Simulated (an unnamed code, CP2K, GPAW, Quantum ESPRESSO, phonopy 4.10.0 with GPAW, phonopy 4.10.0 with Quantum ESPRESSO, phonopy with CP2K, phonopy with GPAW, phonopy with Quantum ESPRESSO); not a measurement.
**CaAgH3 (Pm-3m): zone-centre modes from displaced atoms**

Is this structure of CaAgH3 (Pm-3m) stable at the zone centre, and do the programs agree?

Main program and level: Quantum ESPRESSO 7.5; DFT LDA, scalar-relativistic, plane waves, JTH PAW pseudopotentials (first level).

Most raw output is cut from this account.

The structure was built from a prototype and need not be the compound's stable phase.

### 1. Starting point

It takes space group Pm-3m (No. 221, cubic). The conventional cell has a = 4.656 Å, b = 4.656 Å, c = 4.656 Å, α = 90.00°, β = 90.00°, γ = 90.00°. Ag has 12 H at 3.29 Å nearest. Ca has 6 H at 2.33 Å nearest. Nearest to H lie 2 Ca at 2.33 Å. Farther neighbours are not listed.

### 2. A probe with smearing

A cheap run with smearing and empty bands tells whether the crystal has a gap, which sets the smearing width and the k meshes later on.

This step: DFT LDA, scalar-relativistic, plane waves, PAW; PAW set soft_1 (unnamed code).

input.yaml

```yaml
crystal:
  lattice:
    - [4.656, 0.0, 0.0]
    - [0.0, 4.656, 0.0]
    - [0.0, 0.0, 4.656]
  atoms:
    - { symbol: Ag, position: [0.0, 0.0, 0.0] }
    - { symbol: Ca, position: [0.5, 0.5, 0.5] }
    - { symbol: H, position: [0.5, 0.5, 0.0] }
    - { symbol: H, position: [0.5, 0.0, 0.5] }
    - { symbol: H, position: [0.0, 0.5, 0.5] }
kpoints:
  mp_grid: { grid: [4, 4, 4] }
hamiltonian:
  xc: lda
  pseudopotentials: { kind: paw, paw: { folder: soft_1 }, xc_functional: pbe }
scf:
  occupations: { method: gaussian, width: 0.1 }
output:
  forces: true
  stress: true
  eigenvalues: true
```

On the command line:

```console
dft run input.yaml --threads 4 --pin off --max-ram 9216MiB --backend cpu --events-out ev --progress --plain --runs-dir out
```

Wall time 0.74 s (4 threads of Arm Neoverse V1, shared host); peak memory 0.32 GiB; 2.3 s of CPU time.

Numbers from this step:

| Item | Value |
| --- | --- |
| pressure | -7.593 GPa |
| volume per atom | 20.19 Å³ |
| gap on the k-mesh | 0.3474 eV |

A gap of 0.35 eV opens on this mesh, so the crystal is taken as an insulator; the start stands at -7.6 GPa.

### 3. The level's own cell, Quantum ESPRESSO LDA

A level has its own equilibrium cell, which is sought here; levels that aren't relaxed below take the first one's cell. Plane waves with JTH PAW potentials: the basis doesn't move with the atoms and converges with the cutoff.

This step: DFT LDA, scalar-relativistic, plane waves, JTH PAW pseudopotentials (Quantum ESPRESSO 7.5).

relax.py

```python
import os
import numpy as np
from ase.io import read, write
from ase.calculators.espresso import Espresso, EspressoProfile
from ase.constraints import FixSymmetry
from ase.optimize import BFGS
from ase.filters import FrechetCellFilter

def calculator(label):
    return Espresso(profile=EspressoProfile(command='mpirun -n 4 pw.x -nk 4', pseudo_dir=os.path.abspath('pseudo')), directory=label,
                    pseudopotentials={'Ag': 'Ag.upf', 'Ca': 'Ca.upf', 'H': 'H.upf'}, kpts=(6, 6, 6),
                    input_data=dict(ecutwfc=54.0, ecutrho=270.0, occupations='smearing', smearing='gaussian', degauss=0.002, conv_thr=1e-10,
                                    mixing_beta=0.7, electron_maxstep=200, tprnfor=True, tstress=True, disk_io='none'))

atoms = read('POSCAR')
atoms.set_constraint(FixSymmetry(atoms, symprec=1e-3))
atoms.calc = calculator('relax')
opt = BFGS(FrechetCellFilter(atoms), trajectory='relax.traj')
if not opt.run(fmax=0.002, steps=80):
    raise RuntimeError('relaxation not converged')
print('cell', atoms.cell.cellpar().round(4), 'volume per atom', round(atoms.get_volume() / len(atoms), 4))
```

POSCAR

```
Ag Ca H 
 1.0000000000000000
     4.6559999999999997    0.0000000000000000    0.0000000000000000
     0.0000000000000000    4.6559999999999997    0.0000000000000000
     0.0000000000000000    0.0000000000000000    4.6559999999999997
 Ag  Ca  H  
   1   1   3
Direct
  0.0000000000000000  0.0000000000000000  0.0000000000000000
  0.5000000000000000  0.5000000000000000  0.5000000000000000
  0.5000000000000000  0.5000000000000000  0.0000000000000000
  0.5000000000000000  0.0000000000000000  0.5000000000000000
  0.0000000000000000  0.5000000000000000  0.5000000000000000
```

On the command line:

```console
python relax.py
```

Relaxation path:

```csv
step,energy less that of the first step (eV),volume (Å³)
1,0.0000,100.93
2,-0.0393,100.11
3,-0.5551,88.79
4,-0.9453,78.75
5,-1.1813,69.84
6,-1.2283,63.01
7,-1.2320,64.41
8,-1.2320,64.31
```

| cell as run | before | after | change |
| --- | --- | --- | --- |
| a (Å) | 4.656 | 4.006 | -14.0 % |
| b (Å) | 4.656 | 4.006 | -14.0 % |
| c (Å) | 4.656 | 4.006 | -14.0 % |
| volume (Å³/atom) | 20.19 | 12.86 | -36.3 % |

Final coordinates:

```cif
data_structure
_symmetry_space_group_name_H-M 'P 1'
_symmetry_Int_Tables_number 1
_cell_length_a 4.0065
_cell_length_b 4.0065
_cell_length_c 4.0065
_cell_angle_alpha 90.000
_cell_angle_beta 90.000
_cell_angle_gamma 90.000
_cell_volume 64.31
loop_
_atom_site_label
_atom_site_type_symbol
_atom_site_fract_x
_atom_site_fract_y
_atom_site_fract_z
_atom_site_occupancy
Ag1 Ag 0.00000 0.00000 0.00000 1
Ca2 Ca 0.50000 0.50000 0.50000 1
H3 H 0.50000 0.50000 0.00000 1
H4 H 0.50000 0.00000 0.50000 1
H5 H 0.00000 0.50000 0.50000 1
```

Numbers from this step:

| Quantity | Value |
| --- | --- |
| volume per atom | 12.86 Å³ |

The cutoff is raised for this step, since the stress converges more slowly than the forces and a low one would shrink the cell.

### 4. Displaced cells, Quantum ESPRESSO LDA (own cell)

At the zone centre all cells move alike, so single atoms of the unit cell are moved, by 0.02 Å along the few directions that symmetry leaves unlike.

forces.py

```python
import os
import numpy as np
from ase.io import read, write
from ase.calculators.espresso import Espresso, EspressoProfile
from glob import glob

def calculator(label):
    return Espresso(profile=EspressoProfile(command='mpirun -n 4 pw.x -nk 4', pseudo_dir=os.path.abspath('pseudo')), directory=label,
                    pseudopotentials={'Ag': 'Ag.upf', 'Ca': 'Ca.upf', 'H': 'H.upf'}, kpts=(6, 6, 6),
                    input_data=dict(ecutwfc=40.0, ecutrho=200.0, occupations='smearing', smearing='gaussian', degauss=0.002, conv_thr=1e-10,
                                    mixing_beta=0.7, electron_maxstep=200, tprnfor=True, tstress=False, disk_io='none'))

forces = []
for name in sorted(glob('POSCAR-*')):
    atoms = read(name, format='vasp')
    atoms.calc = calculator(name.replace('POSCAR', 'disp'))
    forces.append(atoms.get_forces())
    print(name, 'energy', round(atoms.get_potential_energy(), 6), 'eV  largest force', round(float(abs(forces[-1]).max()), 5), 'eV/A', flush=True)
np.save('forces.npy', np.array(forces))
```

POSCAR

```
Ag Ca H 
 1.0000000000000000
     4.0064813999999984    0.0000000000000000    0.0000000000000000
     0.0000000000000000    4.0064813999999984    0.0000000000000000
     0.0000000000000000    0.0000000000000000    4.0064813999999984
 Ag  Ca  H  
   1   1   3
Direct
  0.0000000000000000  0.0000000000000000  0.0000000000000000
  0.5000000000000000  0.5000000000000000  0.5000000000000000
  0.5000000000000000  0.5000000000000000  0.0000000000000000
  0.5000000000000000  0.0000000000000000  0.5000000000000000
  0.0000000000000000  0.5000000000000000  0.5000000000000000
```

displace.py

```python
import phonopy
from phonopy.interface.calculator import read_crystal_structure, write_supercells_with_displacements

cell, info = read_crystal_structure('POSCAR', interface_mode='vasp')
ph = phonopy.Phonopy(cell, supercell_matrix=[1, 1, 1], primitive_matrix='P')
ph.generate_displacements(distance=0.02)
write_supercells_with_displacements('vasp', ph.supercell, ph.supercells_with_displacements)
ph.save('phonopy_disp.yaml')
print(len(ph.supercells_with_displacements), 'displaced supercells of', len(ph.supercell), 'atoms')
```

On the command line:

```console
python displace.py
python forces.py
```

The largest force components lie between 0.027 and 0.22 eV/Å. The forces are taken at 40 Ry, well under the cutoff of the relaxation, so they carry a larger basis error.

### 5. From forces to phonons, Quantum ESPRESSO LDA (own cell)

Forces over shifts give the constants, symmetry fills in the rest, and the drift of the forces is removed so that the acoustic modes vanish at Γ.

phonons.py

```python
import numpy as np
import phonopy

ph = phonopy.load('phonopy_disp.yaml', produce_fc=False, is_nac=False)
f = np.load('forces.npy')
ph.forces = f - f.mean(axis=1, keepdims=True)
ph.produce_force_constants()
ph.symmetrize_force_constants()
ph.run_qpoints([[0, 0, 0]])
print('THz', np.round(ph.qpoints.frequencies[0], 3))
ph.set_irreps([0, 0, 0], degeneracy_tolerance=0.05)
ph.show_irreps()
```

On the command line:

```console
python phonons.py
```

Numbers from this step:

* highest optical zone-centre mode (no LO-TO term): 1705 cm⁻¹
* lowest optical zone-centre mode: -623.2 cm⁻¹

No LO-TO term; unit eigenvectors of the mass-weighted matrix. The modes at Γ (shares of kinetic energy by element, %) (negative means imaginary):

| mode | frequency (cm⁻¹) | symmetry | Ag % | Ca % | H % |
| --- | --- | --- | --- | --- | --- |
| 1 | -623.2 | T2u | 0 | 0 | 100 |
| 2 | -623.2 | T2u | 0 | 0 | 100 |
| 3 | -623.2 | T2u | 0 | 0 | 100 |
| 4 | -610.6 | T1u | 2 | 0 | 98 |
| 5 | -610.6 | T1u | 2 | 0 | 98 |
| 6 | -610.6 | T1u | 2 | 0 | 98 |
| 7 | 0.0 | T1u | 71 | 27 | 2 |
| 8 | 0.0 | T1u | 71 | 27 | 2 |
| 9 | 0.0 | T1u | 71 | 27 | 2 |
| 10 | 108.8 | T1u | 27 | 71 | 2 |
| 11 | 108.8 | T1u | 27 | 71 | 2 |
| 12 | 108.8 | T1u | 27 | 71 | 2 |
| 13 | 1705.3 | T1u | 0 | 2 | 98 |
| 14 | 1705.3 | T1u | 0 | 2 | 98 |
| 15 | 1705.3 | T1u | 0 | 2 | 98 |

Displacements in mode 3 (-623.2 cm⁻¹), the largest set to 1:
```
Ag1  0.00  0.00  0.00
Ca2  0.00  0.00  0.00
H3   0.04 -0.33  0.00
H4  -0.04  0.00 -1.00
H5   0.00  0.33  1.00
```

Displacements in mode 5 (-610.6 cm⁻¹), the largest set to 1:
```
Ag1  0.00 -0.02 -0.01
Ca2  0.00  0.00  0.00
H3   0.00  1.00  0.02
H4   0.00  0.02  0.83
H5   0.00  1.00  0.83
```

The lowest optical mode at Γ is imaginary, 623i cm⁻¹.

### 6. Relaxing the cell, GPAW LDA

A level has its own equilibrium cell, which is sought here; levels that aren't relaxed below take the first one's cell. Plane waves don't move with the atoms and converge with the cutoff; the PAW setups add fixed atomic parts.

This step: DFT LDA, scalar-relativistic, plane waves, GPAW PAW setups (GPAW 26.7.0).

relax.py

```python
import os
import numpy as np
from ase.io import read, write
from gpaw import GPAW, PW, FermiDirac
from ase.constraints import FixSymmetry
from ase.optimize import BFGS
from ase.filters import FrechetCellFilter

def calculator(label):
    return GPAW(mode=PW(850), xc='LDA', kpts={'size': (8, 8, 8), 'gamma': True}, occupations=FermiDirac(0.01),
                convergence={'forces': 1e-4, 'density': 1e-7}, maxiter=200, txt=label + '.txt')

atoms = read('POSCAR')
atoms.set_constraint(FixSymmetry(atoms, symprec=1e-3))
atoms.calc = calculator('relax')
opt = BFGS(FrechetCellFilter(atoms), trajectory='relax.traj')
if not opt.run(fmax=0.002, steps=80):
    raise RuntimeError('relaxation not converged')
print('cell', atoms.cell.cellpar().round(4), 'volume per atom', round(atoms.get_volume() / len(atoms), 4))
```

POSCAR is that of step 4.

On the command line:

```console
mpirun -n 4 gpaw python relax.py
```

Hardware: 4 MPI ranks.

Step by step:

```
step  energy less that of the first step (eV)  volume (Å³)
   1                                   0.0000        64.31
   2                                   0.0000        64.33
   3                                  -0.0006        64.85
```

```
conventional cell, symmetrised  before  after  change
                         a (Å)   4.006  4.018  +0.3 %
                         b (Å)   4.006  4.018  +0.3 %
                         c (Å)   4.006  4.018  +0.3 %
              volume (Å³/atom)   12.86  12.97  +0.8 %
```

The relaxed structure:

```xyz
5
Lattice="4.0177 0.0000 0.0000 0.0000 4.0177 0.0000 0.0000 0.0000 4.0177" Properties=species:S:1:pos:R:3 pbc="T T T"
Ag    0.0000    0.0000    0.0000
Ca    2.0088    2.0088    2.0088
H     2.0088    2.0088    0.0000
H     2.0088    0.0000    2.0088
H     0.0000    2.0088    2.0088
```

Worked out from the results:

- volume per atom: 12.97 Å³

Its volume is 0.8 % above that of the first level. The cutoff is raised for this step, since the stress converges more slowly than the forces and a low one would shrink the cell.

### 7. Displaced cells, GPAW LDA (own cell)

forces.py

```python
import os
import numpy as np
from ase.io import read, write
from gpaw import GPAW, PW, FermiDirac
from glob import glob
from ase.parallel import parprint, world

def calculator(label):
    return GPAW(mode=PW(650), xc='LDA', kpts={'size': (8, 8, 8), 'gamma': True}, occupations=FermiDirac(0.01),
                convergence={'forces': 1e-4, 'density': 1e-7}, maxiter=200, txt=label + '.txt')

forces = []
for name in sorted(glob('POSCAR-*')):
    atoms = read(name, format='vasp')
    atoms.calc = calculator(name.replace('POSCAR', 'disp'))
    forces.append(atoms.get_forces())
    parprint(name, 'energy', round(atoms.get_potential_energy(), 6), 'eV  largest force', round(float(abs(forces[-1]).max()), 5), 'eV/A', flush=True)
if world.rank == 0:
    np.save('forces.npy', np.array(forces))
```

POSCAR

```
Ag Ca H 
 1.0000000000000000
     4.0176550000000022    0.0000000000000000    0.0000000000000000
     0.0000000000000000    4.0176550000000022    0.0000000000000000
     0.0000000000000000    0.0000000000000000    4.0176550000000022
 Ag  Ca  H  
   1   1   3
Direct
  0.0000000000000000  0.0000000000000000  0.0000000000000000
  0.5000000000000000  0.5000000000000000  0.5000000000000000
  0.5000000000000000  0.5000000000000000  0.0000000000000000
  0.5000000000000000  0.0000000000000000  0.5000000000000000
  0.0000000000000000  0.5000000000000000  0.5000000000000000
```

displace.py is that of step 4.

On the command line:

```console
python displace.py
mpirun -n 4 gpaw python forces.py
```

Hardware: 4 MPI ranks.

Numbers from this step:

```
net force left over, by displaced cell : 0, 0, 0 eV/Å
```

The largest force components lie between 0.026 and 0.22 eV/Å. The forces are taken at 650 eV, well under the cutoff of the relaxation, so they carry a larger basis error.

### 8. From forces to phonons, GPAW LDA (own cell)

phonons.py is that of step 5.

On the command line:

```console
python phonons.py
```

Numbers from this step:

```
highest optical zone-centre mode (no LO-TO term) : 1701 cm⁻¹
lowest optical zone-centre mode                  : -631.3 cm⁻¹
```

No LO-TO term; unit eigenvectors of the mass-weighted matrix. The modes at Γ (shares of kinetic energy by element, %) (negative means imaginary):

| mode | frequency (cm⁻¹) | symmetry | Ag % | Ca % | H % |
| --- | --- | --- | --- | --- | --- |
| 1 | -631.3 | T2u | 0 | 0 | 100 |
| 2 | -631.3 | T2u | 0 | 0 | 100 |
| 3 | -631.3 | T2u | 0 | 0 | 100 |
| 4 | -610.6 | T1u | 2 | 0 | 98 |
| 5 | -610.6 | T1u | 2 | 0 | 98 |
| 6 | -610.6 | T1u | 2 | 0 | 98 |
| 7 | 0.0 | T1u | 71 | 27 | 2 |
| 8 | 0.0 | T1u | 71 | 27 | 2 |
| 9 | 0.0 | T1u | 71 | 27 | 2 |
| 10 | 106.9 | T1u | 27 | 71 | 2 |
| 11 | 106.9 | T1u | 27 | 71 | 2 |
| 12 | 106.9 | T1u | 27 | 71 | 2 |
| 13 | 1701.4 | T1u | 0 | 2 | 98 |
| 14 | 1701.4 | T1u | 0 | 2 | 98 |
| 15 | 1701.4 | T1u | 0 | 2 | 98 |

The highest optical mode goes from 1705 cm⁻¹ in the first level to 1701 cm⁻¹, in a cell 0.8 % larger, which alone would push it that way.

### 9. Side by side: Quantum ESPRESSO LDA JTH PAW 40 (own cell) and GPAW LDA 650 (own cell)

Both runs label their modes, so like is set beside like.

Numbers from this step:

```
root-mean-square difference : 4.57 cm⁻¹
largest difference          : 8.09 cm⁻¹
```

Optical modes, paired by symmetry label. Frequencies side by side, by row:

```csv
q (reciprocal lattice),mode,Quantum ESPRESSO LDA JTH PAW 40 (own cell) (cm⁻¹),GPAW LDA 650 (own cell) (cm⁻¹)
0 0 0,1,-623.2,-631.3
0 0 0,2,-623.2,-631.3
0 0 0,3,-623.2,-631.3
0 0 0,4,-610.6,-610.6
0 0 0,5,-610.6,-610.6
0 0 0,6,-610.6,-610.6
0 0 0,10,108.8,106.9
0 0 0,11,108.8,106.9
0 0 0,12,108.8,106.9
0 0 0,13,1705,1701
0 0 0,14,1705,1701
0 0 0,15,1705,1701
```

The largest difference on the solved modes is 8.1 cm⁻¹, 0.47 % of the first level's highest frequency, on a mode that goes from 623i to 631i cm⁻¹.

(Part 1 of 2 ends here.)

[Host names and launcher messages were left out of these logs when they were recorded.]

[Logs are printed without paths, hosts, clocks, repeated set-up lines and the standing remarks that a program may print on its own settings, such as how far it seeks lower states.]

[Hosts, paths, dates, database ids (printed as entryN), source tags and the programs' standing remarks are cut or masked in the printed files.]
